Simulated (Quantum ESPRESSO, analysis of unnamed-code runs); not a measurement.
## Vibrations at C_P in AlP (F-43m) from displaced atoms (Quantum ESPRESSO)

Aim: the highest vibrational modes at C_P in AlP (F-43m), charge −1, from forces under small displacements. Model: a cell of 64 host atoms with 1 P taken out and 1 C put in.

Method: Quantum ESPRESSO plane-wave DFT, LDA-PW92, PseudoDojo 0.4.1 SR LDA standard potentials; relaxation and finite-displacement force constants of a defect supercell, in Quantum ESPRESSO 7.5.

## 1. Starting point

The cell holds 64 atoms: 32 Al, 31 P and 1 C. Cell: a = 10.853 Å, b = 10.853 Å, c = 10.853 Å, α = 90.0°, β = 90.0°, γ = 90.0°. It derives from AlP. Nearest the centre at fractional (0.375, 0.375, 0.375): C8 at 0.02 Å, Al34 at 2.33 Å, Al19 at 2.35 Å, Al57 at 2.36 Å, Al12 at 2.36 Å, P53 at 3.81 Å, P7 at 3.83 Å, P21 at 3.83 Å. The cell carries charge −1.

The host's cell was relaxed beforehand at this level; the supercell's shortest repeat is 10.9 Å, and it is sampled at the zone centre.

## 2. Relaxation

Harmonic modes want a structure without forces; the start is slightly displaced and has no symmetry.

pw.in reads:

```
&CONTROL
  calculation = 'relax'
  prefix = 'pwscf'
  outdir = './tmp'
  pseudo_dir = './pseudo'
  tprnfor = .true.
  disk_io = 'low'
  nstep = 90
  forc_conv_thr = 0.00047
  etot_conv_thr = 0.0001
/
&SYSTEM
  ibrav = 0
  nat = 64
  ntyp = 3
  ecutwfc = 82
  nbnd = 136
  occupations = 'smearing'
  smearing = 'fd'
  degauss = 0.00073499
  tot_charge = -1
  nosym = .true.
/
&ELECTRONS
  conv_thr = 6d-08
  electron_maxstep = 100
  mixing_beta = 0.5
/
&IONS
  ion_dynamics = 'bfgs'
/
ATOMIC_SPECIES
Al    26.9815 Al.upf
P     30.9738 P.upf
C     12.0110 C.upf
CELL_PARAMETERS angstrom
  10.8534329849    0.0000000000    0.0000000000
   0.0000000000    0.0000000000  -10.8534329849
   0.0000000000   10.8534329849    0.0000000000
ATOMIC_POSITIONS crystal
Al     0.0000017001    0.0003788725    0.0004128816
Al    -0.0012308435    0.2513705063    0.2493716217
Al     0.2500831215    0.0006802546    0.2518522461
Al     0.2491424719    0.2495067639    0.0006769868
P      0.1251456879    0.1250404275    0.3737140455
P      0.1259609446    0.3756324484    0.1231422267
P      0.3723724128    0.1275453721    0.1232177928
C      0.3746750920    0.3746250988    0.3732483241
Al     0.0002166380    0.0034782908    0.4997416519
Al    -0.0007445012    0.2498434012    0.7499329692
Al     0.2478852740    0.0013523635    0.7493397205
Al     0.2488821455    0.2511160543    0.5014662162
P      0.1249550533    0.1258065657    0.8762222721
P      0.1248456222    0.3749118503    0.6251526671
P      0.3733069101    0.1231220365    0.6251052297
P      0.3728617669    0.3748350466    0.8761877109
Al    -0.0008865449    0.4989465181    0.0027646781
Al    -0.0016574787    0.7492029855    0.2501029852
Al     0.2497390934    0.5000919303    0.2509438169
Al     0.2509221703    0.7509337998    0.0019881119
P      0.1252807480    0.6248241085    0.3743596852
P      0.1233592364    0.8752711529    0.1241993755
P      0.3762421377    0.6268291832    0.1265827554
P      0.3739017636    0.8777536261    0.3758940536
Al    -0.0006401245    0.4982627410    0.4998655445
Al     0.0009527915    0.7505093908    0.7495477743
Al     0.2496542171    0.5005915524    0.7521055956
Al     0.2495802982    0.7501669109    0.5004872961
P      0.1247273431    0.6250159233    0.8734603022
P      0.1243869480    0.8740973983    0.6266116483
P      0.3749666323    0.6254697171    0.6259237368
P      0.3764540925    0.8741937357    0.8749925375
Al     0.4982159195    0.0023331845    0.0004791296
Al     0.4971870712    0.2512437460    0.2495791974
Al     0.7502267294    0.0011494840    0.2531023686
Al     0.7491376780    0.2493186304    0.0002838788
P      0.6247561978    0.1240291602    0.3747153937
P      0.6257185390    0.3751094326    0.1235714071
P      0.8750487682    0.1246408891    0.1235426483
P      0.8738142602    0.3747336153    0.3763434460
Al     0.5001234261    0.0001639248    0.4991831686
Al     0.4972390124    0.2494985368    0.7484363370
Al     0.7470582114    0.0024131947    0.7511700563
Al     0.7510458514    0.2489233944    0.4988314798
P      0.6251809813    0.1232736125    0.8728760154
P      0.6269925131    0.3753785663    0.6249090543
P      0.8747790557    0.1234816969    0.6236522896
P      0.8742496956    0.3760963762    0.8749292522
Al     0.4991347349    0.4982626659   -0.0017658816
Al     0.4997870431    0.7499815847    0.2513349531
Al     0.7490402988    0.5007742680    0.2495485042
Al     0.7500109999    0.7504145072   -0.0005186380
P      0.6230947392    0.6227140078    0.3738848976
P      0.6240723213    0.8745337977    0.1235431884
P      0.8769449222    0.6252881879    0.1229904640
P      0.8741264710    0.8739842937    0.3725661809
Al     0.4999675993    0.5010397330    0.5000987363
Al     0.5006285350    0.7501974995    0.7492546635
Al     0.7484683269    0.4981542266    0.7483192837
Al     0.7492991553    0.7500467001    0.5004031172
P      0.6243903147    0.6241291936    0.8742979719
P      0.6245828035    0.8749692887    0.6247906971
P      0.8766259947    0.6244712268    0.6259405010
P      0.8742211155    0.8736877010    0.8730900485
K_POINTS gamma
```

Launch:

```bash
OMP_NUM_THREADS=1 mpirun -n 4 pw.x -in pw.in > pw.out
```

Output:

```text
[shortened: banners, details of potentials and solvers, and blank lines are left out]
     gamma-point specific algorithms are used
     bravais-lattice index     =            0
     lattice parameter (alat)  =      20.5100  a.u.
     unit-cell volume          =    8627.7587 (a.u.)^3
     number of atoms/cell      =           64
     number of atomic types    =            3
     number of electrons       =       256.00
     number of Kohn-Sham states=          136
     kinetic-energy cutoff     =      82.0000  Ry
     charge density cutoff     =     328.0000  Ry
     scf convergence threshold =      6.0E-08
     mixing beta               =       0.5000
     number of iterations used =            8  plain     mixing
     energy convergence thresh.=      1.0E-04
     force convergence thresh. =      4.7E-04
     Exchange-correlation= SLA  PW   NOGX NOGC
                           (   1   4   0   0   0   0   0)
     nstep                     =           90
     crystal axes: (cart. coord. in units of alat)
               a(1) = (   1.000000   0.000000   0.000000 )
               a(2) = (   0.000000   0.000000  -1.000000 )
               a(3) = (   0.000000   1.000000   0.000000 )
     PseudoPot. # 1 for Al read from file:
     Al.upf
     Pseudo is Norm-conserving + core correction, Zval =  3.0
     PseudoPot. # 2 for P  read from file:
     P.upf
     Pseudo is Norm-conserving + core correction, Zval =  5.0
     PseudoPot. # 3 for C  read from file:
     C.upf
     Pseudo is Norm-conserving + core correction, Zval =  4.0
     atomic species   valence    mass     pseudopotential
     Al                3.00    26.98150     Al( 1.00)
     P                 5.00    30.97380     P ( 1.00)
     C                 4.00    12.01100     C ( 1.00)
     No symmetry found
     site n.     atom                  positions (alat units)
         1        Al     tau(   1) = (   0.0000017   0.0004129  -0.0003789  )
         2        Al     tau(   2) = (  -0.0012308   0.2493716  -0.2513705  )
         3        Al     tau(   3) = (   0.2500831   0.2518522  -0.0006803  )
         4        Al     tau(   4) = (   0.2491425   0.0006770  -0.2495068  )
[...]
number of k points=     1  Fermi-Dirac smearing, width (Ry)=  0.0007
                       cart. coord. in units 2pi/alat
        k(    1) = (   0.0000000   0.0000000   0.0000000), wk =   2.0000000
     Dense  grid:   432884 G-vectors     FFT dimensions: ( 120, 120, 120)
     starting charge     254.9259, renormalised to     256.0000
     Self-consistent Calculation
     iteration #  1     ecut=    82.00 Ry     beta= 0.50
     total energy              =    -595.35936293 Ry
     estimated scf accuracy    <       3.77983415 Ry
     iteration #  2     ecut=    82.00 Ry     beta= 0.50
     total energy              =    -594.46249191 Ry
     estimated scf accuracy    <       9.04012244 Ry
     iteration #  3     ecut=    82.00 Ry     beta= 0.50
     total energy              =    -596.31054725 Ry
     estimated scf accuracy    <       1.69087976 Ry
[...]
c_bands:  4 eigenvalues not converged
[...]
estimated scf accuracy    <       0.00018801 Ry
     iteration # 10     ecut=    82.00 Ry     beta= 0.50
     total energy              =    -596.31658062 Ry
     estimated scf accuracy    <       0.00000841 Ry
[... 122 further cycles ...]
     iteration #  7     ecut=    82.00 Ry     beta= 0.50
     total energy              =    -596.52399436 Ry
     estimated scf accuracy    <          8.1E-09 Ry
     iteration #  8     ecut=    82.00 Ry     beta= 0.50
     End of self-consistent calculation
          k = 0.0000 0.0000 0.0000 ( 54072 PWs)   bands (ev):
    -6.6075  -5.7282  -5.6973  -5.6972  -5.6970  -5.6882  -5.6880  -5.0305
    -5.0248  -5.0246  -5.0243  -5.0035  -5.0034  -5.0031  -5.0009  -5.0007
    -4.9785  -4.9782  -4.9780  -4.8530  -4.8271  -4.8267  -4.8264  -4.2147
    -4.1972  -4.1971  -4.1134  -4.1053  -4.1052  -4.1050  -4.0840  -4.0838
[...]
the Fermi energy is     5.9749 ev
!    total energy              =    -596.52399436 Ry
     estimated scf accuracy    <          2.5E-10 Ry
     smearing contrib. (-TS)   =      -0.00000000 Ry
     internal energy E=F+TS    =    -596.52399436 Ry
     The total energy is F=E-TS. E is the sum of the following terms:
     one-electron contribution =     103.23667814 Ry
     hartree contribution      =      60.67570937 Ry
     xc contribution           =    -204.09600983 Ry
     ewald contribution        =    -556.34037204 Ry
     convergence has been achieved in   8 iterations
     Forces acting on atoms (cartesian axes, Ry/au):
     atom    1 type  1   force =     0.00056287    0.00047002   -0.00060135
     atom    2 type  1   force =    -0.00014486    0.00017498    0.00022965
     atom    3 type  1   force =    -0.00000045    0.00005690    0.00033178
     atom    4 type  1   force =     0.00016592   -0.00016954    0.00008039
[...]
Total force =     0.002737     Total SCF correction =     0.000030
     Energy error            =      2.6E-05 Ry
     Gradient error          =      6.0E-04 Ry/Bohr
     number of scf cycles    =  14
     number of bfgs steps    =  13
     energy             old  =    -596.5239684108 Ry
     energy             new  =    -596.5239943592 Ry
     CASE: energy            _new < energy            _old
     new trust radius        =       0.0027506180 bohr
     new conv_thr            =       0.0000000006 Ry
ATOMIC_POSITIONS (crystal)
Al              -0.0004076248        0.0000224088        0.0001058957
Al               0.0014691237        0.2504978836        0.2497822304
Al               0.2495980053        0.0023648295        0.2501880797
Al               0.2494383196        0.2503282146        0.0019201091
[...]
Self-consistent Calculation
     iteration #  1     ecut=    82.00 Ry     beta= 0.50
     total energy              =    -596.52400512 Ry
     estimated scf accuracy    <       0.00000369 Ry
     iteration #  2     ecut=    82.00 Ry     beta= 0.50
     total energy              =    -596.52400554 Ry
     estimated scf accuracy    <       0.00000335 Ry
     iteration #  3     ecut=    82.00 Ry     beta= 0.50
     total energy              =    -596.52400613 Ry
     estimated scf accuracy    <       0.00000015 Ry
[...]
estimated scf accuracy    <       0.00000002 Ry
     iteration #  6     ecut=    82.00 Ry     beta= 0.50
     total energy              =    -596.52400616 Ry
     estimated scf accuracy    <       0.00000001 Ry
     iteration #  7     ecut=    82.00 Ry     beta= 0.50
     total energy              =    -596.52400616 Ry
     estimated scf accuracy    <          1.8E-09 Ry
     iteration #  8     ecut=    82.00 Ry     beta= 0.50
     End of self-consistent calculation
          k = 0.0000 0.0000 0.0000 ( 54072 PWs)   bands (ev):
    -6.6074  -5.7270  -5.6973  -5.6972  -5.6970  -5.6888  -5.6887  -5.0282
    -5.0251  -5.0249  -5.0248  -5.0036  -5.0033  -5.0028  -5.0021  -5.0019
    -4.9787  -4.9784  -4.9783  -4.8545  -4.8264  -4.8261  -4.8256  -4.2141
    -4.1978  -4.1977  -4.1140  -4.1050  -4.1048  -4.1048  -4.0837  -4.0835
[...]
the Fermi energy is     5.9751 ev
!    total energy              =    -596.52400617 Ry
     estimated scf accuracy    <          3.6E-10 Ry
     smearing contrib. (-TS)   =      -0.00000000 Ry
     internal energy E=F+TS    =    -596.52400617 Ry
     The total energy is F=E-TS. E is the sum of the following terms:
     one-electron contribution =     103.22528502 Ry
     hartree contribution      =      60.68152842 Ry
     xc contribution           =    -204.09629478 Ry
     ewald contribution        =    -556.33452483 Ry
     convergence has been achieved in   8 iterations
     Forces acting on atoms (cartesian axes, Ry/au):
     atom    1 type  1   force =     0.00031016    0.00016910   -0.00029945
     atom    2 type  1   force =    -0.00003814    0.00014069    0.00017503
     atom    3 type  1   force =     0.00000515   -0.00002373    0.00027805
     atom    4 type  1   force =     0.00017443   -0.00013148    0.00004059
[...]
Total force =     0.001979     Total SCF correction =     0.000040
     Energy error            =      1.2E-05 Ry
     Gradient error          =      3.8E-04 Ry/Bohr
     bfgs converged in  15 scf cycles and  14 bfgs steps
     (criteria: energy <  1.0E-04 Ry, force <  4.7E-04 Ry/Bohr)
     End of BFGS Geometry Optimization
     Final energy             =    -596.5240061653 Ry
Begin final coordinates
ATOMIC_POSITIONS (crystal)
Al              -0.0004076248        0.0000224088        0.0001058957
Al               0.0014691237        0.2504978836        0.2497822304
Al               0.2495980053        0.0023648295        0.2501880797
Al               0.2494383196        0.2503282146        0.0019201091
[...]
End final coordinates
   JOB DONE.
```

Wall time 17 min (4 MPI ranks of Arm Neoverse V1, shared host); peak memory 2.3 GiB; 68 min of CPU time.

Step by step:

| step | energy less that of the first step (eV) |
| --- | --- |
| 0 | 0.0000 |
| 1 | -0.8625 |
| 2 | -1.5992 |
| 3 | -2.3390 |
| 4 | -2.6012 |
| 5 | -2.6723 |
| 6 | -2.7592 |
| 7 | -2.8012 |
| 8 | -2.8124 |
| 9 | -2.8175 |
| 10 | -2.8199 |
| 11 | -2.8210 |
| 12 | -2.8216 |
| 13 | -2.8219 |
| 14 | -2.8221 |

The atoms that moved most (Å):

| atom | dx | dy | dz | length |
| --- | --- | --- | --- | --- |
| Al57 | -0.210 | -0.208 | 0.217 | 0.367 |
| Al12 | 0.213 | -0.223 | -0.196 | 0.366 |
| Al19 | 0.206 | 0.196 | 0.205 | 0.351 |
| Al34 | -0.182 | 0.210 | -0.195 | 0.339 |
| P46 | -0.082 | -0.057 | -0.013 | 0.100 |
| P38 | -0.068 | 0.069 | 0.019 | 0.099 |
| P15 | -0.008 | -0.058 | -0.075 | 0.095 |
| P37 | -0.059 | -0.018 | -0.066 | 0.090 |

First to last step the energy falls by 2.822 eV; the largest move, 0.37 Å, is that of Al57 and 1 other atom alike.

## 3. Displaced atoms

Forces at +u and −u give one row of force constants by a central difference; the threshold is tighter, since small differences of forces are read.

5 atoms, the light atom and those nearest to it (C8, Al12, Al19, Al34 and Al57) are moved by ±0.015 Å along x, y and z, one at a time: 30 runs. The first:

pw.in reads:

```
&CONTROL
  calculation = 'scf'
  prefix = 'pwscf'
  outdir = './tmp'
  pseudo_dir = './pseudo'
  tprnfor = .true.
  disk_io = 'low'
/
&SYSTEM
  ibrav = 0
  nat = 64
  ntyp = 3
  ecutwfc = 82
  nbnd = 136
  occupations = 'smearing'
  smearing = 'fd'
  degauss = 0.00073499
  tot_charge = -1
  nosym = .true.
/
&ELECTRONS
  conv_thr = 1d-09
  electron_maxstep = 100
  mixing_beta = 0.5
  startingpot = 'file'
  startingwfc = 'file'
/
ATOMIC_SPECIES
Al    26.9815 Al.upf
P     30.9738 P.upf
C     12.0110 C.upf
CELL_PARAMETERS angstrom
  10.8534329849    0.0000000000    0.0000000000
   0.0000000000    0.0000000000  -10.8534329849
   0.0000000000   10.8534329849    0.0000000000
ATOMIC_POSITIONS crystal
Al    -0.0004076248    0.0000224088    0.0001058957
Al     0.0014691237    0.2504978836    0.2497822304
[... 5 atom lines left out ...]
C      0.3759619576    0.3751870116    0.3750183248
[... 3 atom lines left out ...]
Al     0.2685223983    0.2692201636    0.4808816810
[... 6 atom lines left out ...]
Al     0.2687598957    0.4812190815    0.2690199133
[... 14 atom lines left out ...]
Al     0.4804283026    0.2692268545    0.2689141184
[... 11 atom lines left out ...]
P      0.6194711092    0.3765401184    0.6196500863
[... 10 atom lines left out ...]
Al     0.4806117871    0.4810687976    0.4809241332
[... 6 atom lines left out ...]
P      0.8743714131    0.8750431920    0.8747138929
K_POINTS gamma
```

Output:

```text
[shortened: banners, details of potentials and solvers, and blank lines are left out]
[banner, memory and clock lines left out]
     gamma-point specific algorithms are used
     bravais-lattice index     =            0
     lattice parameter (alat)  =      20.5100  a.u.
     unit-cell volume          =    8627.7587 (a.u.)^3
     number of atoms/cell      =           64
     number of atomic types    =            3
     number of electrons       =       256.00
     number of Kohn-Sham states=          136
     kinetic-energy cutoff     =      82.0000  Ry
     charge density cutoff     =     328.0000  Ry
     scf convergence threshold =      1.0E-09
     mixing beta               =       0.5000
     number of iterations used =            8  plain     mixing
     Exchange-correlation= SLA  PW   NOGX NOGC
                           (   1   4   0   0   0   0   0)
     crystal axes: (cart. coord. in units of alat)
               a(1) = (   1.000000   0.000000   0.000000 )
[...]
The initial density is read from file :
     ./tmp/pwscf.save/charge-density
     Self-consistent Calculation
     iteration #  1     ecut=    82.00 Ry     beta= 0.50
     total energy              =    -596.52133730 Ry
     estimated scf accuracy    <       0.00882824 Ry
     iteration #  2     ecut=    82.00 Ry     beta= 0.50
[...]
total energy              =    -596.52387910 Ry
     estimated scf accuracy    <          3.0E-09 Ry
     iteration # 12     ecut=    82.00 Ry     beta= 0.50
[...]
k = 0.0000 0.0000 0.0000 ( 54072 PWs)   bands (ev):
    -6.6074  -5.7270  -5.6974  -5.6973  -5.6969  -5.6889  -5.6887  -5.0285
[...]
the Fermi energy is     5.9754 ev
!    total energy              =    -596.52387910 Ry
     estimated scf accuracy    <          2.2E-10 Ry
[...]
convergence has been achieved in  12 iterations
     Forces acting on atoms (cartesian axes, Ry/au):
     atom    1 type  1   force =     0.00027244    0.00017843   -0.00030901
[...]
Total force =     0.010601     Total SCF correction =     0.000031
```

Wall time 77 s (4 MPI ranks); peak memory 2.1 GiB.

Force on C8 when it is itself moved (eV/Å):

| move | Fx | Fy | Fz |
| --- | --- | --- | --- |
| −x | 0.2316 | -0.0062 | 0.0051 |
| +x | -0.2308 | -0.0066 | 0.0056 |
| −y | 0.0006 | 0.2249 | 0.0053 |
| +y | 0.0001 | -0.2377 | 0.0054 |
| −z | 0.0001 | -0.0064 | 0.2366 |
| +z | 0.0006 | -0.0064 | -0.2259 |

The 30 runs took 39 min together.

## 4. The modes

The force constants among the moved atoms are symmetrised, corrected on the diagonal by the sum over all atoms, weighted by the masses and diagonalised.

Frequencies (cm⁻¹): 235, 235, 235, 286, 286, 286, 323, 323, 326, 327, 327, 421, 641, 641, 642.

The highest, neighbours within 1.3 cm⁻¹ together:

| mode (cm⁻¹) | modes | mostly on | share |
| --- | --- | --- | --- |
| 641 | 3 | C8 | 0.82 |
| 421 | 1 | 4 Al atoms | 1.00 |
| 327 | 3 | 4 Al atoms | 0.99 |
| 323 | 2 | 4 Al atoms | 1.00 |
| 286 | 3 | 4 Al atoms | 1.00 |

With one mass changed (modes that lie mostly on that atom and can be followed):

| atom | new mass (u) | mode (cm⁻¹) | with the new mass (cm⁻¹) | old over new |
| --- | --- | --- | --- | --- |
| C8 | 13.003 | 642 | 621 | 1.033 |
| C8 | 13.003 | 641 | 621 | 1.033 |
| C8 | 13.003 | 641 | 620 | 1.033 |

## 5. What came out

| Quantity | Value |
| --- | --- |
| atoms displaced | 5 |
| highest modes | 641 (3 modes), 421, 327 (3 modes), 323 (2 modes) cm⁻¹ |
| highest mode lies on | C8, share 0.82 |

What this shows: The highest mode lies at 641 cm⁻¹, with a share of 0.82 on C8. In the relaxed cell the nearest neighbours of C8 are Al57 at 1.99 Å, Al19 at 1.99 Å and Al12 at 1.99 Å. A mass of 13.00 u on C8 moves the 642 cm⁻¹ mode to 621 cm⁻¹, a ratio of 1.033 against 1.040 for the atom alone on a fixed wall. The host's spectrum isn't part of this session; modes inside it are discrete here only because the other atoms are held. The runs told in this session's steps took 56 min of wall time together, on 4 MPI ranks. Limits: harmonic modes at zero temperature, one cell at the zone centre, and LDA-PW92's own bond lengths, which move frequencies by a few per cent; hydrogen in a bridge or a short hydrogen bond is strongly anharmonic, and modes on the outer displaced atoms depend on the cut.

[Logs are printed without paths, hosts, clocks, repeated set-up lines and the standing remarks that a program may print on its own settings, such as how far it seeks lower states.]

[Hosts, paths, dates, database ids (printed as entryN), source tags and the programs' standing remarks are cut or masked in the printed files.]
